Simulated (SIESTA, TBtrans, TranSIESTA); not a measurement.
# Green-function transport: 5 atomic layers of Ge(001), Ge-terminated, between Au(100) leads (relaxed at zero bias, lead layers held)

Aim: how much does the transmission of 5 atomic layers of Ge(001), Ge-terminated, between Au(100) leads (relaxed at zero bias, lead layers held) hang on the level of theory, and what does each level cost? The current runs along the third cell vector; the first and last atoms are layers of the leads.

Method: PBE, numerical atomic orbitals (DZP), PseudoDojo norm-conserving files converted to PSML; other levels are named step by step, in the first sound run; inputs show where later runs differ, in SIESTA 5.4.2, TranSIESTA 5.4.2 and TBtrans 5.4.2.

This is a report of a sequence of runs, with most program output left out.

### 1. The structure

The cell holds 31 atoms: 26 Au and 5 Ge. Its edges and angles: a = 4.170 Å, b = 4.170 Å, c = 33.895 Å, α = 90.0°, β = 90.0°, γ = 90.0°. Regions: left electrode layer, 8 atoms (8 Au); scattering region, 15 atoms (10 Au and 5 Ge); right electrode layer, 8 atoms (8 Au). The structure's axis is c.

### 2. Relaxation with the leads held

Contact distances set the coupling to the leads, so they are relaxed before any transport step; the lead layers are held so that they stay copies of the electrode cell.

Input file RELAX.fdf:

```
SystemLabel RELAX
NumberOfAtoms 31
NumberOfSpecies 2
%block ChemicalSpeciesLabel
  1 79 Au
  2 32 Ge
%endblock ChemicalSpeciesLabel
LatticeConstant 1.0 Ang
%block LatticeVectors
  4.170000 0.000000 0.000000
  0.000000 4.170000 0.000000
  0.000000 0.000000 33.895206
%endblock LatticeVectors
AtomicCoordinatesFormat Ang
%block AtomicCoordinatesAndAtomicSpecies
  0.000000 0.000000 1.042500 1
  2.085000 2.085000 1.042500 1
  2.085000 0.000000 3.127500 1
  0.000000 2.085000 3.127500 1
  0.000000 0.000000 5.212500 1
  2.085000 2.085000 5.212500 1
  2.085000 0.000000 7.297500 1
  0.000000 2.085000 7.297500 1
  0.000000 0.000000 9.382500 1
  2.085000 2.085000 9.382500 1
  2.085000 0.000000 11.467500 1
  0.000000 2.085000 11.467500 1
  0.000000 0.000000 13.086875 2
  2.085000 0.000000 14.495989 2
  2.085000 2.085000 15.905103 2
  0.000000 2.085000 17.314217 2
  0.000000 0.000000 18.723331 2
  2.085000 0.000000 20.342706 1
  0.000000 2.085000 20.342706 1
  0.000000 0.000000 22.427706 1
  2.085000 2.085000 22.427706 1
  2.085000 0.000000 24.512706 1
  0.000000 2.085000 24.512706 1
  0.000000 0.000000 26.597706 1
  2.085000 2.085000 26.597706 1
  2.085000 0.000000 28.682706 1
  0.000000 2.085000 28.682706 1
  0.000000 0.000000 30.767706 1
  2.085000 2.085000 30.767706 1
  2.085000 0.000000 32.852706 1
  0.000000 2.085000 32.852706 1
%endblock AtomicCoordinatesAndAtomicSpecies
XC.Functional GGA
XC.Authors PBE
PAO.BasisSize DZP
PAO.EnergyShift 0.01 Ry
PAO.SplitNorm 0.15
Mesh.Cutoff 300 Ry
ElectronicTemperature 800 K
Spin non-polarized
MaxSCFIterations 100
SCF.MustConverge false
SCF.DM.Tolerance 0.0002
SCF.H.Tolerance 0.002 eV
SCF.Mixer.Method Pulay
SCF.Mixer.Weight 0.05
SCF.Mixer.History 10
WriteMullikenPop 1
%block kgrid.MonkhorstPack
  6 0 0 0.0
  0 6 0 0.0
  0 0 2 0.0
%endblock kgrid.MonkhorstPack
Diag.ParallelOverK true
MD.TypeOfRun Broyden
MD.Steps 40
MD.MaxForceTol 0.05 eV/Ang
MD.MaxDispl 0.15 Ang
Geometry.Must.Converge false
WriteForces true
WriteMDXmol true
%block Geometry.Constraints
  atom [1 -- 8]
  atom [24 -- 31]
%endblock Geometry.Constraints
```

Run with:

```bash
$ OMP_NUM_THREADS=1 mpirun -n 4 siesta RELAX.fdf > relax.out
```

Wall time 40 min (4 MPI ranks of Arm Neoverse V1, shared host); peak memory 1.3 GiB.

Relaxation path:

```
step  energy less that of the first step (eV)
   1                                   0.0000
   2                                  -0.0427
   3                                  -0.1913
   4                                  -0.1729
   5                                  -0.2244
   6                                  -0.2447
   7                                  -0.2462
   8                                  -0.2604
   9                                  -0.2645
  10                                  -0.2664
  11                                  -0.2742
  12                                  -0.2764
  13                                  -0.2783
```

The atoms that moved most (Å):

```
atom     dx     dy      dz  length
Au19  0.000  0.000   0.269   0.269
Au11  0.000  0.000  -0.234   0.234
Au21  0.000  0.000   0.145   0.145
Au20  0.000  0.000   0.121   0.121
Ge17  0.000  0.000   0.095   0.095
Au10  0.000  0.000  -0.093   0.093
Ge13  0.000  0.000  -0.080   0.080
 Au9  0.000  0.000  -0.073   0.073
```

Final coordinates:

```cif
data_structure
_symmetry_space_group_name_H-M 'P 1'
_symmetry_Int_Tables_number 1
_cell_length_a 4.1700
_cell_length_b 4.1700
_cell_length_c 33.8952
_cell_angle_alpha 90.000
_cell_angle_beta 90.000
_cell_angle_gamma 90.000
_cell_volume 589.40
loop_
_atom_site_label
_atom_site_type_symbol
_atom_site_fract_x
_atom_site_fract_y
_atom_site_fract_z
_atom_site_occupancy
Au1 Au 0.00000 0.00000 0.03076 1
Au2 Au 0.50000 0.50000 0.03076 1
Au3 Au 0.50000 0.00000 0.09227 1
Au4 Au 0.00000 0.50000 0.09227 1
Au5 Au 0.00000 0.00000 0.15378 1
Au6 Au 0.50000 0.50000 0.15378 1
Au7 Au 0.50000 0.00000 0.21530 1
Au8 Au 0.00000 0.50000 0.21530 1
Au9 Au 0.00000 0.00000 0.27465 1
Au10 Au 0.50000 0.50000 0.27407 1
Au11 Au 0.50000 0.00000 0.33143 1
Au12 Au 0.00000 0.50000 0.33794 1
Ge13 Ge 0.00000 0.00000 0.38372 1
Ge14 Ge 0.50000 0.00000 0.42721 1
Ge15 Ge 0.50000 0.50000 0.46930 1
Ge16 Ge 0.00000 0.50000 0.51146 1
Ge17 Ge 0.00000 0.00000 0.55520 1
Au18 Au 0.50000 0.00000 0.60123 1
Au19 Au 0.00000 0.50000 0.60809 1
Au20 Au 0.00000 0.00000 0.66524 1
Au21 Au 0.50000 0.50000 0.66595 1
Au22 Au 0.50000 0.00000 0.72514 1
Au23 Au 0.00000 0.50000 0.72513 1
Au24 Au 0.00000 0.00000 0.78470 1
Au25 Au 0.50000 0.50000 0.78470 1
Au26 Au 0.50000 0.00000 0.84622 1
Au27 Au 0.00000 0.50000 0.84622 1
Au28 Au 0.00000 0.00000 0.90773 1
Au29 Au 0.50000 0.50000 0.90773 1
Au30 Au 0.50000 0.00000 0.96924 1
Au31 Au 0.00000 0.50000 0.96924 1
```

This step gave:

| Quantity | Value |
| --- | --- |
| free energy | -116964.6810 eV |
| Fermi energy | -1.947 eV |
| orbitals | 584 |
| largest force component on a free atom | 0.03563 eV/Å |
| geometry steps | 14 |

The path lists 13 of the run's 14 geometries; the energy of the last one is missing from the table. From the first geometry to the last the energy changes by -0.280 eV.

### 3. Bulk run of the lead

This step: PBE, numerical atomic orbitals (DZP), PseudoDojo norm-conserving files converted to PSML; periodic bulk run (SIESTA 5.4.2).

System of this step: principal layer of the lead. The cell holds 8 atoms: 8 Au. Its edges and angles: a = 4.170 Å, b = 4.170 Å, c = 8.340 Å, α = 90.0°, β = 90.0°, γ = 90.0°. The structure's axis is c.

The half-infinite leads enter through self-energies, which come from the Hamiltonian of one bulk principal layer. This run also gives the lead's Fermi level, to which the junction is matched.

Input file ELEC.fdf:

```
SystemLabel ELEC
NumberOfAtoms 8
NumberOfSpecies 2
%block ChemicalSpeciesLabel
  1 79 Au
  2 32 Ge
%endblock ChemicalSpeciesLabel
LatticeConstant 1.0 Ang
%block LatticeVectors
  4.170000 0.000000 0.000000
  0.000000 4.170000 0.000000
  0.000000 0.000000 8.340000
%endblock LatticeVectors
AtomicCoordinatesFormat Ang
%block AtomicCoordinatesAndAtomicSpecies
  0.000000 0.000000 1.042500 1
  2.085000 2.085000 1.042500 1
  2.085000 0.000000 3.127500 1
  0.000000 2.085000 3.127500 1
  0.000000 0.000000 5.212500 1
  2.085000 2.085000 5.212500 1
  2.085000 0.000000 7.297500 1
  0.000000 2.085000 7.297500 1
%endblock AtomicCoordinatesAndAtomicSpecies
XC.Functional GGA
XC.Authors PBE
PAO.BasisSize DZP
PAO.EnergyShift 0.01 Ry
PAO.SplitNorm 0.15
Mesh.Cutoff 300 Ry
ElectronicTemperature 300 K
Spin non-polarized
MaxSCFIterations 200
SCF.MustConverge true
SCF.DM.Tolerance 0.0001
SCF.H.Tolerance 0.001 eV
SCF.Mixer.Method Pulay
SCF.Mixer.Weight 0.05
SCF.Mixer.History 10
WriteMullikenPop 1
%block kgrid.MonkhorstPack
  6 0 0 0.0
  0 6 0 0.0
  0 0 12 0.0
%endblock kgrid.MonkhorstPack
Diag.ParallelOverK true
TS.HS.Save true
TS.DE.Save true
```

Run with:

```bash
$ OMP_NUM_THREADS=1 mpirun -n 4 siesta ELEC.fdf > dzp.lead.out
```

The job ended after 20 s (4 MPI ranks; peak memory 0.74 GiB).

Numbers from this step:

* free energy: -32251.8585 eV
* Fermi energy: -1.556 eV
* orbitals: 152
* largest coupling past the next principal layer: 0 eV

SIESTA lists orbital radii in bohr. The longest on the lead's atoms, 6.13 bohr, is 3.24 Å, so two such orbitals overlap up to 6.49 Å; the nearest atoms of layers two apart are 10.63 Å apart. The projectors of the pseudopotentials let the Hamiltonian reach a little farther than the overlap.

The open system couples each principal layer to its neighbours alone. The stored Hamiltonian has no element past the next layer.

### 4. Self-consistent junction, 0 V, case PBE, DZP

This step: PBE, numerical atomic orbitals (DZP), PseudoDojo norm-conserving files converted to PSML; open system by non-equilibrium Green functions (TranSIESTA 5.4.2).

System of this step: 5 atomic layers of Ge(001), Ge-terminated, between Au(100) leads as built, then relaxed. The cell holds 31 atoms: 26 Au and 5 Ge. Its edges and angles: a = 4.170 Å, b = 4.170 Å, c = 33.895 Å, α = 90.0°, β = 90.0°, γ = 90.0°. Regions: left electrode layer, 8 atoms (8 Au); scattering region, 15 atoms (10 Au and 5 Ge); right electrode layer, 8 atoms (8 Au). The structure's axis is c.

The scattering region is made self-consistent with the leads attached; the density comes from a contour in the complex plane, and the charge is free to flow in or out.

Input file DEV.fdf:

```
SystemLabel DEV
NumberOfAtoms 31
NumberOfSpecies 2
%block ChemicalSpeciesLabel
  1 79 Au
  2 32 Ge
%endblock ChemicalSpeciesLabel
LatticeConstant 1.0 Ang
%block LatticeVectors
  4.170000 0.000000 0.000000
  0.000000 4.170000 0.000000
  0.000000 0.000000 33.895206
%endblock LatticeVectors
AtomicCoordinatesFormat Ang
%block AtomicCoordinatesAndAtomicSpecies
  0.000000 0.000000 1.042500 1
  2.085000 2.085000 1.042500 1
  2.085000 0.000000 3.127500 1
  0.000000 2.085000 3.127500 1
  0.000000 0.000000 5.212500 1
  2.085000 2.085000 5.212500 1
  2.085000 0.000000 7.297500 1
  0.000000 2.085000 7.297500 1
  -0.000000 -0.000000 9.309218 1
  2.085000 2.085000 9.289566 1
  2.085000 0.000000 11.233937 1
  -0.000000 2.085000 11.454477 1
  0.000000 0.000000 13.006422 2
  2.085000 -0.000000 14.480482 2
  2.085000 2.085000 15.906889 2
  0.000000 2.085000 17.335949 2
  0.000000 0.000000 18.818758 2
  2.085000 0.000000 20.378970 1
  -0.000000 2.085000 20.611392 1
  0.000000 0.000000 22.548599 1
  2.085000 2.085000 22.572477 1
  2.085000 -0.000000 24.578818 1
  -0.000000 2.085000 24.578402 1
  0.000000 0.000000 26.597706 1
  2.085000 2.085000 26.597706 1
  2.085000 0.000000 28.682706 1
  0.000000 2.085000 28.682706 1
  0.000000 0.000000 30.767706 1
  2.085000 2.085000 30.767706 1
  2.085000 0.000000 32.852706 1
  0.000000 2.085000 32.852706 1
%endblock AtomicCoordinatesAndAtomicSpecies
XC.Functional GGA
XC.Authors PBE
PAO.BasisSize DZP
PAO.EnergyShift 0.01 Ry
PAO.SplitNorm 0.15
Mesh.Cutoff 300 Ry
ElectronicTemperature 300 K
Spin non-polarized
MaxSCFIterations 200
SCF.MustConverge true
SCF.DM.Tolerance 0.002
SCF.H.Tolerance 0.03 eV
TS.SCF.DM.Tolerance 0.0001
TS.SCF.H.Tolerance 2.205e-04 Ry
SCF.Mixer.Method Pulay
SCF.Mixer.Weight 0.05
SCF.Mixer.History 10
WriteMullikenPop 1
%block kgrid.MonkhorstPack
  6 0 0 0.0
  0 6 0 0.0
  0 0 2 0.0
%endblock kgrid.MonkhorstPack
%block TS.Elecs
  Left
  Right
%endblock TS.Elecs
%block TS.Elec.Left
  HS ELEC.TSHS
  DM-init bulk
  chemical-potential Left
  semi-inf-direction -A3
  electrode-position 1
  bulk true
  Eta 0.0001 eV
  Out-of-core true
  tbt.Out-of-core false
%endblock TS.Elec.Left
%block TS.Elec.Right
  HS ELEC.TSHS
  DM-init bulk
  chemical-potential Right
  semi-inf-direction +A3
  electrode-position end -1
  bulk true
  Eta 0.0001 eV
  Out-of-core true
  tbt.Out-of-core false
%endblock TS.Elec.Right
%block TS.ChemPots
  Left
  Right
%endblock TS.ChemPots
%block TS.ChemPot.Left
  mu V/2
  contour.eq
    begin
      C-Left
      T-Left
    end
%endblock TS.ChemPot.Left
%block TS.Contour.C-Left
  part circle
  from -130.0 eV + V/2 to -10 kT + V/2
  points 40
  method g-legendre
%endblock TS.Contour.C-Left
%block TS.Contour.T-Left
  part tail
  from prev to inf
  points 10
  method g-fermi
%endblock TS.Contour.T-Left
%block TS.ChemPot.Right
  mu -V/2
  contour.eq
    begin
      C-Right
      T-Right
    end
%endblock TS.ChemPot.Right
%block TS.Contour.C-Right
  part circle
  from -130.0 eV - V/2 to -10 kT - V/2
  points 40
  method g-legendre
%endblock TS.Contour.C-Right
%block TS.Contour.T-Right
  part tail
  from prev to inf
  points 10
  method g-fermi
%endblock TS.Contour.T-Right
TS.Elecs.Neglect.Principal true
TS.Contours.Eq.Pole 2.5 eV
%block TS.Contours.nEq
  neq
%endblock TS.Contours.nEq
%block TS.Contour.nEq.neq
  part line
  from -|V|/2 - 5 kT to |V|/2 + 5 kT
  delta 0.02 eV
  method mid-rule
%endblock TS.Contour.nEq.neq
Diag.ParallelOverK true
SaveElectrostaticPotential true
DM.UseSaveDM true
SolutionMethod transiesta
TS.Voltage 0 eV
TS.SCF.dQ.Converge false
TS.Contours.nEq.Eta 0.005 eV
```

Run with:

```bash
$ OMP_NUM_THREADS=1 mpirun -n 4 siesta DEV.fdf > dzp.scf0.out
```

It took 7.8 min on 4 MPI ranks; peak memory 1.2 GiB.

Numbers from this step:

- orbitals: 584
- excess charge of the open region: 0.0625 e

The open region is not held to a fixed charge; it ends 0.062 electron over neutrality, which can shift levels.

### 5. T(E) at 0 V, case PBE, DZP

This step: PBE, numerical atomic orbitals (DZP), PseudoDojo norm-conserving files converted to PSML; open system by non-equilibrium Green functions (TBtrans 5.4.2).

With the Hamiltonian fixed, the transmission follows on an energy grid along the real axis; no further self-consistency is needed.

Input file TBT.fdf:

```
TS.Voltage 0 eV
%block TBT.k
  12 0 0 0.0
  0 12 0 0.0
  0 0 1 0.0
%endblock TBT.k
%block TBT.Contour.line
  from -1.02 eV to 1.02 eV
  delta 0.04 eV
  method mid-rule
%endblock TBT.Contour.line
TBT.T.Bulk true
TBT.DOS.Gf true
TBT.T.Eig 0
TBT.Elecs.Eta 0.0001 eV
%include DEV.fdf
```

Run with:

```bash
$ OMP_NUM_THREADS=1 mpirun -n 4 tbtrans TBT.fdf > dzp.tbt0.out
```

Wall time 6.5 min (4 MPI ranks); peak memory 0.22 GiB.

This step gave:

- transmission at the Fermi level: 0.6320
- open channels of the lead: 1.923
- conductance: 0.6304 G₀
- conductance per area: 2.81e14 S/m²

One spin. Transmission against energy, zero at the Fermi level:

```
energy (eV)  transmission
     -1.000         0.567
     -0.920         0.590
     -0.800         0.567
     -0.720         0.511
     -0.600         0.546
     -0.520         0.583
     -0.440         0.603
     -0.320         0.644
     -0.280         0.667
     -0.240         0.653
     -0.160         0.616
     -0.040         0.633
      0.000         0.632
      0.040         0.629
      0.160         0.643
      0.240         0.662
      0.320         0.693
      0.440         0.689
      0.520         0.694
      0.600         0.737
      0.720         0.754
      0.800         0.770
      0.920         0.767
      1.000         0.741
```

At the mean Fermi level; k in fractions of b1, b2. Transmission by k, the first 40 of 74 rows:

```
      k1       k2    weight        t
 -0.4167        0   0.01389    1.617
 -0.3333        0   0.01389    1.425
   -0.25        0   0.01389    1.218
 -0.1667        0   0.01389    1.085
-0.08333        0   0.01389   0.4559
       0        0  0.006944   0.3647
     0.5        0  0.006944    1.727
 -0.4167  0.08333   0.01389    1.126
 -0.3333  0.08333   0.01389     1.19
   -0.25  0.08333   0.01389    1.258
 -0.1667  0.08333   0.01389   0.7827
-0.08333  0.08333   0.01389   0.9892
       0  0.08333   0.01389   0.4249
 0.08333  0.08333   0.01389   0.9892
  0.1667  0.08333   0.01389   0.7827
    0.25  0.08333   0.01389    1.258
  0.3333  0.08333   0.01389     1.19
  0.4167  0.08333   0.01389    1.126
     0.5  0.08333   0.01389    1.163
 -0.4167   0.1667   0.01389   0.3051
 -0.3333   0.1667   0.01389   0.4225
   -0.25   0.1667   0.01389   0.3608
 -0.1667   0.1667   0.01389   0.4292
-0.08333   0.1667   0.01389   0.8828
       0   0.1667   0.01389    1.016
 0.08333   0.1667   0.01389   0.8828
  0.1667   0.1667   0.01389   0.4292
    0.25   0.1667   0.01389   0.3608
  0.3333   0.1667   0.01389   0.4225
  0.4167   0.1667   0.01389   0.3051
     0.5   0.1667   0.01389   0.2867
 -0.4167     0.25   0.01389    0.372
 -0.3333     0.25   0.01389   0.1896
   -0.25     0.25   0.01389  4.38e-4
 -0.1667     0.25   0.01389   0.2974
-0.08333     0.25   0.01389    1.197
       0     0.25   0.01389    1.222
 0.08333     0.25   0.01389    1.197
  0.1667     0.25   0.01389   0.2974
    0.25     0.25   0.01389  4.38e-4
```

Mulliken DOS an atom, one spin over height of the atomic layer and energy from the Fermi level.

Ten even steps from '_' (0.11 states/eV) to '@' (0.37 states/eV), each cell a mean:
```
....--::..::--____..
..__--......--......
....--......--......
....--......--..__..
....--..__..--..__..
....--..__..--..__..
::..--______--....::
....--______--......
....::______::......
....::______::..__..
..__..______..____..
......______..____..
....::______::......
==**%%::::::@@**--..
::**@@::::::@@**----
......______........
......______....____
......______::......
..::::..__..--::....
::::--..__..--::....
::::--..__--==::....
--..::..__..--::::::
```
Columns: height of the atomic layer (Å) from 9.30 to 24.6 (not evenly spaced); rows upwards: energy from the Fermi level (eV) from -1 to 1.

One spin. Open channels of the lead against energy, zero at the Fermi level:

```
energy (eV)  open channels of the lead
     -1.000                       1.62
     -0.920                       1.62
     -0.880                       1.56
     -0.800                       1.62
     -0.720                       1.67
     -0.640                       1.70
     -0.600                       1.70
     -0.520                       1.76
     -0.440                       1.78
     -0.360                       1.78
     -0.320                       1.76
     -0.240                       1.81
     -0.160                       1.81
     -0.120                       1.87
     -0.040                       1.92
      0.000                       1.92
      0.040                       1.92
      0.120                       1.87
      0.160                       1.92
      0.240                       1.92
      0.320                       1.98
      0.360                       1.98
      0.440                       1.98
      0.520                       1.92
      0.600                       1.98
      0.640                       1.98
      0.720                       2.01
      0.800                       2.06
      0.880                       2.06
      0.920                       2.06
      1.000                       2.15
```

One spin; device region. Density of states, device against energy, zero at the Fermi level; read off at these points:

energy (eV), density of states, device (states/eV) and a bar from the least value:
```
   -1.000       2.53 ###
   -0.920       2.65 ###
   -0.800       2.40 ##
   -0.720       2.40 ##
   -0.600       2.09 #
   -0.520       1.98 
   -0.440       2.09 #
   -0.320       2.19 #
   -0.280       7.75 ##############################
   -0.240       2.23 #
   -0.160       2.11 #
   -0.040       2.06 
    0.000       2.05 
    0.040       2.06 
    0.160       2.06 
    0.240       2.21 #
    0.320       2.28 ##
    0.440       2.47 ###
    0.520       2.15 #
    0.600       2.24 #
    0.720       2.26 #
    0.800       2.24 #
    0.920       2.23 #
    1.000       2.30 ##
```

The conductance is 0.630 G0. By hand: With G0 = 2e²/h = 77.48 µS, G = 0.630 × 77.48 µS = 48.8 µS, a resistance of 20.5 kΩ a cell. Per area that is a resistance of 0.00356 Ω µm², or 2.39 fΩ m² once the contact resistance of the lead's 1.916 channels (thermal mean) is taken off.

### 6. The junction at zero bias, case functional LDA

This step: LDA, numerical atomic orbitals (DZP), PseudoDojo norm-conserving files converted to PSML; open system by non-equilibrium Green functions (TranSIESTA 5.4.2).

Changed here: functional LDA. The functional moves the levels of the channel against the Fermi level. The electrode was run again at this level first.

DEV.fdf: that of step 4 with these lines changed.

```diff
@@ -47,4 +47,4 @@
 %endblock AtomicCoordinatesAndAtomicSpecies
-XC.Functional GGA
-XC.Authors PBE
+XC.Functional LDA
+XC.Authors PW92
 PAO.BasisSize DZP
```

Run with:

```bash
$ OMP_NUM_THREADS=1 mpirun -n 4 siesta DEV.fdf > lda.scf0.out
```

Run time: 6.9 min. Hardware: 4 MPI ranks; peak memory 1.2 GiB.

The open region is not held to a fixed charge; it ends 0.061 electron over neutrality, which can shift levels. The largest force on an atom between the electrode layers and over 3 Å from them is 0.43 eV/Å.

(Continued in part 2 of 2.)

[Logs are printed without paths, hosts, clocks, repeated set-up lines and the standing remarks that a program may print on its own settings, such as how far it seeks lower states.]

[Hosts, paths, dates, database ids (printed as entryN), source tags and the programs' standing remarks are cut or masked in the printed files.]
